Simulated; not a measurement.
# Simulated STM of Mo(321)

What would an STM show on Mo(321) at several biases?

Program: an electronic-structure code. Level of theory: plane-wave DFT, PBE, built-in PAW, in the first sound run; inputs show where later runs differ. Results are calculated unless marked as measured.

## 1. Starting point

The cell holds 11 atoms: 11 Mo. Cell: a = 2.728 Å, b = 6.865 Å, c = 25.419 Å, α = 90.0°, β = 90.0°, γ = 97.6°. Vacuum lies along c.

## 2. Relaxation

The structure is relaxed first, because levels and dipoles at a surface follow the positions of the outer atoms.

Input file input.yaml:

```yaml
crystal:
  lattice:
    - [2.72798002, 0.0, 0.0]
    - [-0.90932667, 6.80477773, 0.0]
    - [0.0, 0.0, 25.4187291202]
  atoms:
    - { symbol: Mo, position: [0.64285714, 0.92857143, 0.3343990945] }
    - { symbol: Mo, position: [0.85714286, 0.57142857, 0.3675192756] }
    - { symbol: Mo, position: [0.07142857, 0.21428571, 0.4006394567] }
    - { symbol: Mo, position: [0.28571429, 0.85714286, 0.4337596378] }
    - { symbol: Mo, position: [0.5, 0.5, 0.4668798189] }
    - { symbol: Mo, position: [0.71428571, 0.14285714, 0.5] }
    - { symbol: Mo, position: [0.92857143, 0.78571429, 0.5331201811] }
    - { symbol: Mo, position: [0.14285714, 0.42857143, 0.5662403622] }
    - { symbol: Mo, position: [0.35714286, 0.07142857, 0.5993605433] }
    - { symbol: Mo, position: [0.57142857, 0.71428571, 0.6324807244] }
    - { symbol: Mo, position: [0.78571429, 0.35714286, 0.6656009055] }
kpoints:
  mp_grid: { grid: [10, 4, 1] }
hamiltonian:
  xc: pbe
scf:
  occupations: { method: fermi_dirac, width: 0.1 }
  convergence: { dr2_threshold: 1.0e-08 }
efield:
  axis: 3
  dipole_correction: true
  ramp_position: 0.97
  ramp_width: 0.06
relax:
  f_tol: 0.015
  max_steps: 90
  constraints: [{ sites: [0, 1, 2] }]
output:
  write_potential: true
  write_density: true
  volumetric_format: npy
```

On the command line:

```console
dft run input.yaml --threads 4 --pin off --max-ram 6144MiB --backend cpu --events-out ev --progress --plain --runs-dir out
```

Numbers of over 12 decimals in the logs are rounded to 6 here.

The program printed:

```text
Engine: dft, aarch64-unknown-linux-gnu
Pseudopotentials: kind: paw
Pseudopotential: Mo, paw, valence charge 14, recommended cutoff 420 eV (normal), Mo.paw
Functional definition: PBE
  parameter kappa = 0.804
  parameter beta = 0.066725
  exchange = pbe_x(kappa = kappa, mu = beta*pi^2/3)
  correlation = pbe_c(beta = beta)
Crystal: 11 atoms, lattice volume = 471.855 Å³
Basis set: ecut = 420 eV, 9287 PW (Γ), exchange–correlation on 40×96×360 points (8 copies of the dense FFT grid, shifted against one another)
Bands: 93, of which v1, the nominal top of the filled ones, is band 77 counted from 1 (76 counted from 0)
Symmetry: 1 space group operations
k-points: 22 of 40 (time reversal used)
Non-local potential: Mo, projectors of the file, l = 0: 3, l = 1: 2, l = 2: 2, l = 3: 1
PAW form: soft (Blöchl's): semilocal exchange-correlation on the pseudo side does not see the compensation charge
PAW one-centre angular grid: Mo, 590 points (default); XC on 64 Gauss nodes
Initial density: superposition of atomic densities (neutral atoms: chi_scale 0, normalization atom), corrected by the library's trained network
Initial wavefunctions: pseudopotential atomic-orbital guess
Functional: x = pbe(κ = 0.804, μ = 0.219515), c = pbe(β = 0.066725)
SCF iter   1: F=—  HF=-54508.946943 eV  |F-HF|=—  |Δ(HF+E_count)|=         —  Δρ=3.63e-3  dr2=1.14e-1  ethr=1.77e-3  p=0.000 e·Å  D=4.33e-11 V/Å  ΔV_dip=-0.00 eV  dr2_dipole=5.31e-13  V_vac-E_F(+/−)=4.26/4.26 eV  ⟨swp⟩=9.4  Hψ=10112  notcnv=0
efield: sawtooth ramp at fractional position 0.9700 (set: `efield.ramp_position`, or a place that a band, a saddle search or an elastic batch's reference lends), width 0.0600; the density the first Hamiltonian is built on has a dipole p = 0.000 e·Å; the dipole correction subtracts the counter field D = 4.33e-11 V/Å, which shifts the + side's vacuum level by -0.00 eV against the − side's; the planar-averaged density in the ramp window peaks in size at 3.8e-6 e/Å³
preconditioner: auto → LDOS  [metal: Δε(μ)=0.018 eV  Ē_g=3.743 eV  σ=0.100 eV  W_gap=0.04  n_scr=74 (ndim 8)  ℏωp=13.9 eV  f_vac=0.555  D(μ)=10.35/eV (n_scr^D=60)  β→1.0]
SCF iter   2: F=—  HF=-54508.950967 eV  |F-HF|=—  |Δ(HF+E_count)|=   4.02e-3  Δρ=1.65e-3  dr2=2.31e-2  ethr=7.38e-5  p=-0.000 e·Å  D=-1.38e-7 V/Å  ΔV_dip=0.00 eV  dr2_dipole=2.67e-8  V_vac-E_F(+/−)=4.21/4.21 eV  ⟨swp⟩=2.5  Hψ=3578  notcnv=0
SCF iter   3: F=—  HF=-54508.948559 eV  |F-HF|=—  |Δ(HF+E_count)|=   2.41e-3  Δρ=4.41e-4  dr2=1.84e-3  ethr=1.50e-5  p=-0.000 e·Å  D=-7.42e-7 V/Å  ΔV_dip=0.00 eV  dr2_dipole=2.37e-8  V_vac-E_F(+/−)=4.21/4.21 eV  ⟨swp⟩=2.3  Hψ=3228  notcnv=0
SCF iter   4: F=—  HF=-54508.948517 eV  |F-HF|=—  |Δ(HF+E_count)|=   4.19e-5  Δρ=1.13e-4  dr2=1.28e-4  ethr=1.20e-6  p=-0.000 e·Å  D=-1.99e-6 V/Å  ΔV_dip=0.00 eV  dr2_dipole=2.01e-10  V_vac-E_F(+/−)=4.21/4.21 eV  ⟨swp⟩=3.0  Hψ=3453  notcnv=0
SCF iter   5: F=—  HF=-54508.948520 eV  |F-HF|=—  |Δ(HF+E_count)|=   3.36e-6  Δρ=3.32e-5  dr2=9.34e-6  ethr=8.28e-8  p=-0.000 e·Å  D=-1.91e-7 V/Å  ΔV_dip=0.00 eV  dr2_dipole=1.59e-11  V_vac-E_F(+/−)=4.21/4.21 eV  ⟨swp⟩=2.8  Hψ=3731  notcnv=0
SCF iter   6: F=—  HF=-54508.948201 eV  |F-HF|=—  |Δ(HF+E_count)|=   3.19e-4  Δρ=1.52e-5  dr2=2.61e-6  ethr=6.07e-9  p=-0.000 e·Å  D=-4.45e-7 V/Å  ΔV_dip=0.00 eV  dr2_dipole=1.34e-10  V_vac-E_F(+/−)=4.21/4.21 eV  ⟨swp⟩=3.3  Hψ=4576  notcnv=0
SCF iter   7: F=—  HF=-54508.948202 eV  |F-HF|=—  |Δ(HF+E_count)|=   7.87e-7  Δρ=4.28e-6  dr2=1.78e-7  ethr=1.70e-9  p=-0.000 e·Å  D=-5.05e-8 V/Å  ΔV_dip=0.00 eV  dr2_dipole=9.86e-12  V_vac-E_F(+/−)=4.21/4.21 eV  ⟨swp⟩=2.4  Hψ=3434  notcnv=0
SCF iter   8: F=—  HF=-54508.948202 eV  |F-HF|=—  |Δ(HF+E_count)|=   1.55e-7  Δρ=1.77e-6  dr2=3.07e-8  ethr=1.16e-10  p=-0.000 e·Å  D=-6.85e-8 V/Å  ΔV_dip=0.00 eV  dr2_dipole=7.11e-12  V_vac-E_F(+/−)=4.21/4.21 eV  ⟨swp⟩=3.4  Hψ=4367  notcnv=0
SCF iter   9: F=-54508.948202 eV  HF=-54508.948202 eV  |F-HF|=4.02e-9  |Δ(HF+E_count)|=   3.44e-8  Δρ=6.14e-7  dr2=3.38e-9  ethr=6.49e-12  p=0.000 e·Å  D=2.30e-8 V/Å  ΔV_dip=-0.00 eV  dr2_dipole=2.87e-12  V_vac-E_F(+/−)=4.21/4.21 eV  ⟨swp⟩=10.6  Hψ=14762  notcnv=0
SCF 1 converged in 9 iterations: F = -54508.948202 eV  dr2 = 3.38e-9
  greatest PAW one-centre occupation: 0.998 electrons in one spin orbital (limit 2), on the Mo atom at site 10 (counted from 0), in its partial waves of l = 0
relax step   1: F+E_penalty+E_count = -54508.94820178 eV  Δ(F+E_penalty+E_count) = +0.000e0 eV  max|allowed force component| = 1.451e0 eV/Å  Δτ_max = 0.0000 Å  (9 SCF iters, accepted)
Initial density: handed on by an earlier stage of this run
Initial wavefunctions: those handed on with the density
iter 1 solved again at ethr=6.44e-4 eV; its pass at ethr=3.10e-3 eV (dr2=9.91e-1 eV) is discarded
SCF iter   1: F=—  HF=-54509.273792 eV  |F-HF|=—  |Δ(HF+E_count)|=         —  Δρ=1.07e-2  dr2=1.02e0  ethr=6.44e-4  p=0.000 e·Å  D=2.61e-7 V/Å  ΔV_dip=-0.00 eV  dr2_dipole=3.04e-4  V_vac-E_F(+/−)=4.25/4.25 eV  ⟨swp⟩=2.0  Hψ=7195  notcnv=0
efield: sawtooth ramp at fractional position 0.9700 (set: `efield.ramp_position`, or a place that a band, a saddle search or an elastic batch's reference lends), width 0.0600; the density the first Hamiltonian is built on has a dipole p = 0.000 e·Å; the dipole correction subtracts the counter field D = 2.61e-7 V/Å, which shifts the + side's vacuum level by -0.00 eV against the − side's; the planar-averaged density in the ramp window peaks in size at 3.5e-6 e/Å³
preconditioner: auto → LDOS  [metal: Δε(μ)=0.015 eV  Ē_g=3.830 eV  σ=0.100 eV  W_gap=0.04  n_scr=74 (ndim 8)  ℏωp=13.9 eV  f_vac=0.560  D(μ)=9.47/eV (n_scr^D=46)  β→1.0]
SCF iter   2: F=—  HF=-54509.239296 eV  |F-HF|=—  |Δ(HF+E_count)|=   3.45e-2  Δρ=5.12e-3  dr2=4.03e-1  ethr=6.44e-4  p=0.004 e·Å  D=1.42e-3 V/Å  ΔV_dip=-0.04 eV  dr2_dipole=1.35e-3  V_vac-E_F(+/−)=4.12/4.15 eV  ⟨swp⟩=4.0  Hψ=3638  notcnv=0
SCF iter   3: F=—  HF=-54509.193095 eV  |F-HF|=—  |Δ(HF+E_count)|=   4.62e-2  Δρ=1.59e-3  dr2=3.47e-2  ethr=2.62e-4  p=-0.004 e·Å  D=-1.44e-3 V/Å  ΔV_dip=0.04 eV  dr2_dipole=4.32e-4  V_vac-E_F(+/−)=4.22/4.18 eV  ⟨swp⟩=2.3  Hψ=3385  notcnv=0
SCF iter   4: F=—  HF=-54509.187459 eV  |F-HF|=—  |Δ(HF+E_count)|=   5.64e-3  Δρ=3.55e-4  dr2=8.17e-4  ethr=2.25e-5  p=-0.004 e·Å  D=-1.39e-3 V/Å  ΔV_dip=0.04 eV  dr2_dipole=5.26e-6  V_vac-E_F(+/−)=4.20/4.17 eV  ⟨swp⟩=3.1  Hψ=3959  notcnv=0
[...]
SCF iter   9: F=—  HF=-54509.242268 eV  |F-HF|=—  |Δ(HF+E_count)|=   1.25e-7  Δρ=1.75e-6  dr2=3.45e-8  ethr=1.13e-10  p=-0.007 e·Å  D=-2.52e-3 V/Å  ΔV_dip=0.06 eV  dr2_dipole=3.01e-10  V_vac-E_F(+/−)=4.21/4.14 eV  ⟨swp⟩=3.0  Hψ=4377  notcnv=0
SCF iter  10: F=-54509.242268 eV  HF=-54509.242268 eV  |F-HF|=8.86e-9  |Δ(HF+E_count)|=   2.05e-8  Δρ=5.57e-7  dr2=1.96e-9  ethr=6.49e-12  p=-0.007 e·Å  D=-2.53e-3 V/Å  ΔV_dip=0.06 eV  dr2_dipole=1.69e-10  V_vac-E_F(+/−)=4.21/4.14 eV  ⟨swp⟩=10.5  Hψ=14629  notcnv=0
SCF 3 converged in 10 iterations: F = -54509.242268 eV  dr2 = 1.96e-9
relax step   3: F+E_penalty+E_count = -54509.24226785 eV  Δ(F+E_penalty+E_count) = -5.502e-2 eV  max|allowed force component| = 2.098e-1 eV/Å  Δτ_max = 0.1303 Å  (10 SCF iters, accepted)
[...]
relax step   4: F+E_penalty+E_count = -54509.24194656 eV  Δ(F+E_penalty+E_count) = +3.213e-4 eV  max|allowed force component| = 3.720e-1 eV/Å  Δτ_max = 0.1083 Å  (9 SCF iters, rejected (line search))
[...]
relax step   5: F+E_penalty+E_count = -54509.25794861 eV  Δ(F+E_penalty+E_count) = -1.568e-2 eV  max|allowed force component| = 4.073e-2 eV/Å  Δτ_max = 0.0542 Å  (9 SCF iters, accepted)
SCF iter   1: F=—  HF=-54509.259505 eV  |F-HF|=—  |Δ(HF+E_count)|=         —  Δρ=8.93e-4  dr2=1.04e-2  ethr=2.82e-5  p=-0.007 e·Å  D=-2.80e-3 V/Å  ΔV_dip=0.07 eV  dr2_dipole=2.13e-3  V_vac-E_F(+/−)=4.21/4.14 eV  ⟨swp⟩=2.0  Hψ=3436  notcnv=0
efield: sawtooth ramp at fractional position 0.9700 (set: `efield.ramp_position`, or a place that a band, a saddle search or an elastic batch's reference lends), width 0.0600; the density the first Hamiltonian is built on has a dipole p = -0.007 e·Å; the dipole correction subtracts the counter field D = -2.80e-3 V/Å, which shifts the + side's vacuum level by +0.07 eV against the − side's; the planar-averaged density in the ramp window peaks in size at 2.3e-6 e/Å³
preconditioner: auto → LDOS  [metal: Δε(μ)=0.017 eV  Ē_g=3.844 eV  σ=0.100 eV  W_gap=0.04  n_scr=74 (ndim 8)  ℏωp=13.9 eV  f_vac=0.562  D(μ)=9.55/eV (n_scr^D=50)  β→1.0]
SCF iter   2: F=—  HF=-54509.259114 eV  |F-HF|=—  |Δ(HF+E_count)|=   3.91e-4  Δρ=3.60e-4  dr2=1.32e-3  ethr=6.74e-6  p=-0.008 e·Å  D=-2.95e-3 V/Å  ΔV_dip=0.08 eV  dr2_dipole=9.91e-6  V_vac-E_F(+/−)=4.21/4.14 eV  ⟨swp⟩=2.2  Hψ=3506  notcnv=0
SCF iter   3: F=—  HF=-54509.258967 eV  |F-HF|=—  |Δ(HF+E_count)|=   1.47e-4  Δρ=1.57e-4  dr2=2.67e-4  ethr=8.55e-7  p=-0.007 e·Å  D=-2.84e-3 V/Å  ΔV_dip=0.07 eV  dr2_dipole=4.49e-6  V_vac-E_F(+/−)=4.21/4.14 eV  ⟨swp⟩=2.2  Hψ=3629  notcnv=0
SCF iter   4: F=—  HF=-54509.258926 eV  |F-HF|=—  |Δ(HF+E_count)|=   4.09e-5  Δρ=3.11e-5  dr2=5.99e-6  ethr=1.74e-7  p=-0.007 e·Å  D=-2.86e-3 V/Å  ΔV_dip=0.07 eV  dr2_dipole=6.94e-8  V_vac-E_F(+/−)=4.21/4.14 eV  ⟨swp⟩=3.6  Hψ=4009  notcnv=0
SCF iter   5: F=—  HF=-54509.258582 eV  |F-HF|=—  |Δ(HF+E_count)|=   3.44e-4  Δρ=7.65e-6  dr2=2.97e-7  ethr=3.89e-9  p=-0.007 e·Å  D=-2.84e-3 V/Å  ΔV_dip=0.07 eV  dr2_dipole=3.84e-10  V_vac-E_F(+/−)=4.21/4.14 eV  ⟨swp⟩=2.4  Hψ=3810  notcnv=0
SCF iter   6: F=—  HF=-54509.258583 eV  |F-HF|=—  |Δ(HF+E_count)|=   4.28e-7  Δρ=3.55e-6  dr2=1.14e-7  ethr=1.93e-10  p=-0.007 e·Å  D=-2.82e-3 V/Å  ΔV_dip=0.07 eV  dr2_dipole=2.59e-10  V_vac-E_F(+/−)=4.21/4.14 eV  ⟨swp⟩=3.5  Hψ=4583  notcnv=0
SCF iter   7: F=—  HF=-54509.258583 eV  |F-HF|=—  |Δ(HF+E_count)|=   1.10e-7  Δρ=1.24e-6  dr2=1.44e-8  ethr=7.40e-11  p=-0.007 e·Å  D=-2.81e-3 V/Å  ΔV_dip=0.07 eV  dr2_dipole=2.81e-9  V_vac-E_F(+/−)=4.21/4.14 eV  ⟨swp⟩=2.8  Hψ=4048  notcnv=0
SCF iter   8: F=-54509.258583 eV  HF=-54509.258583 eV  |F-HF|=1.54e-9  |Δ(HF+E_count)|=   9.99e-9  Δρ=3.93e-7  dr2=1.40e-9  ethr=6.49e-12  p=-0.007 e·Å  D=-2.80e-3 V/Å  ΔV_dip=0.07 eV  dr2_dipole=1.84e-10  V_vac-E_F(+/−)=4.21/4.14 eV  ⟨swp⟩=10.3  Hψ=14336  notcnv=0
SCF 6 converged in 8 iterations: F = -54509.258583 eV  dr2 = 1.40e-9
relax step   6: F+E_penalty+E_count = -54509.25858301 eV  Δ(F+E_penalty+E_count) = -6.344e-4 eV  max|allowed force component| = 1.119e-2 eV/Å  Δτ_max = 0.0120 Å  (8 SCF iters, accepted)
NSCF: frozen V_eff on 22 k-points
the band table was solved once a step of the walk had ended and its energy, with any forces and stress, was formed, with the checks that follow a solve (9226 applications of the Hamiltonian). They found nothing against the state; the energy, forces and stress were not computed again (output.eigenvalues in the input reference)
SCF converged after 8 iterations
Free energy (F): -54509.258583 eV
Harris-Foulkes:  -54509.258583 eV  (|F-HF|=1.54e-9)
Internal energy: -54508.940929 eV  (E = F + TS)
E sigma→0 (E₀):  -54509.099756 eV
Entropy (-TS):   -0.317654 eV (-28.878 meV/atom)
Fermi energy:    5.088215 eV
Dipole field:    D = -0.002792 V/Å  (p = -0.007280 e·Å, saw-weighted, corrected)
Work function:   Φ+ = 4.2080 eV   Φ− = 4.1370 eV
Levels:          The Fermi level and band energies are counted from a zero that moves with the ramp; work functions are not
--- Per-component energies (eV) ---
  E_band       = -3044.718055
  E_kinetic    = 4841.125116
  E_local      = -209308.891529  (includes V_loc(G=0)·N_el)
  E_nonlocal   = 1577.755045
  E_hartree    = 101969.412208
  E_xc         = -2009.959538
  E_vxc        = -2507.561078  (∫ρ·V_xc dr)
  E_paw        = -35215.591346  (= ΣΔE_a)
  E_vpaw       = -1585.940246  (= ΣTr[D̂ρ^β])
  E_aug_tail   = 0.000469  (compensation charges beyond the density's cutoff)
  E_efield     = 0.000010  (sawtooth field / dipole correction)
  E_vefield    = -0.025773  (∫n·V_field dr)
  E_ewald      = 83637.208635
  E_smearing   = -0.317654  (= −TS)
  E_closure    = 0.000000  (closes the sum)
  Σ components = -54509.258583   (vs F -54509.258583, Δ=0.00e0)
--- Forces (eV/Å), atoms counted from 1 ---
  atom   1  Mo    -0.09897819    -0.03619111     1.07718321
  atom   2  Mo    -0.13523619     0.09579191     0.02728528
  atom   3  Mo     0.23563252    -0.06225236    -1.11561466
  atom   4  Mo     0.00038543    -0.00100555    -0.00082322
  atom   5  Mo     0.00197693     0.00055726    -0.00495518
  atom   6  Mo    -0.00127208     0.00449722    -0.00244838
  atom   7  Mo    -0.00106726    -0.00391319     0.00340586
  atom   8  Mo     0.00298111    -0.00083127    -0.00353140
  atom   9  Mo     0.00036498     0.00232626     0.00409717
  atom  10  Mo    -0.00425746     0.00514478     0.00419958
  atom  11  Mo    -0.00051199    -0.00412434     0.01119226
  max |Σ_I F_I| component: 1.78e-5 eV/Å
--- Band table (eV; the first three rows and the last of 22) ---
  k-point 0: bands = [... 73 lower, 4.1582, 4.2670, 4.8477, 4.9942, 5.3041, 5.3537, 5.6791, 5.8011, ... 12 higher]
  k-point 1: bands = [... 73 lower, 4.3443, 4.4601, 4.7082, 4.8806, 5.4130, 5.7264, 5.9766, 6.0690, ... 12 higher]
  k-point 2: bands = [... 73 lower, 4.1226, 4.8209, 4.9947, 5.1128, 5.2785, 5.5702, 6.0555, 6.1234, ... 12 higher]
  k-point 21: bands = [... 73 lower, 4.9666, 5.5279, 5.5455, 5.5924, 5.7687, 5.9574, 6.0214, 6.1782, ... 12 higher]
--- Relaxed structure (6 steps of the walk, 5 accepted, 0 SCFs on fresh bases) ---
  F+E_penalty+E_count = -54509.25858301 eV   max|allowed force component| = 1.119e-2 eV/Å
  atoms:
    - { symbol: Mo, position: [0.64285714, 0.928571, 0.3343990945] }
    - { symbol: Mo, position: [0.85714286, 0.57142857, 0.3675192756] }
    - { symbol: Mo, position: [0.071429, 0.21428571, 0.400639] }
    - { symbol: Mo, position: [0.298556, 0.858029, 0.428747] }
    - { symbol: Mo, position: [0.519493, 0.504661, 0.463799] }
    - { symbol: Mo, position: [0.722755, 0.143789, 0.498683] }
    - { symbol: Mo, position: [0.927244, 0.787886, 0.531655] }
    - { symbol: Mo, position: [0.145066, 0.430111, 0.565036] }
    - { symbol: Mo, position: [0.365311, 0.073384, 0.599629] }
    - { symbol: Mo, position: [0.601145, 0.719412, 0.627416] }
    - { symbol: Mo, position: [0.811826, 0.365595, 0.656516] }
```

Wall time 2.4 min (4 threads of Arm Neoverse V2, shared host); peak memory 1.6 GiB.

Step by step:

```
step  energy less that of the first step (eV)  largest force component (eV/Å)
   1                                   0.0000                          1.4507
   2                                  -0.2391                          0.8872
   3                                  -0.2941                          0.2098
   4                                  -0.2937                          0.3720
   5                                  -0.3097                          0.0407
   6                                  -0.3104                          0.0112
```

Relaxation step 4 was tried and not accepted.

The atoms that moved most (Å):

```
atom      dx     dy      dz  length
Mo11   0.064  0.058  -0.231   0.246
Mo10   0.076  0.035  -0.129   0.154
 Mo4   0.034  0.006  -0.127   0.132
 Mo5   0.049  0.032  -0.078   0.098
 Mo6   0.022  0.006  -0.033   0.041
 Mo7  -0.006  0.015  -0.037   0.040
 Mo8   0.005  0.010  -0.031   0.033
 Mo9   0.021  0.013   0.007   0.025
```

This step gave:

| Quantity | Value |
| --- | --- |
| energy at zero smearing | -54509.0998 eV |
| work function, upper face | 4.208 eV |
| work function, lower face | 4.137 eV |
| dipole along the normal | -0.007280 e·Å |
| step between the vacuum levels | 0.07097 eV |

The relaxation took 6 steps and lowered the energy by 0.31 eV; the largest force on the free atoms ends at 0.011 eV/Å.

The work function of the upper face is 4.21 eV.

(Continued in part 2 of 3.)

[Logs are printed without paths, hosts, clocks, repeated set-up lines and the standing remarks that a program may print on its own settings, such as how far it seeks lower states.]

[Hosts, paths, dates, database ids (printed as entryN), source tags and the programs' standing remarks are cut or masked in the printed files.]
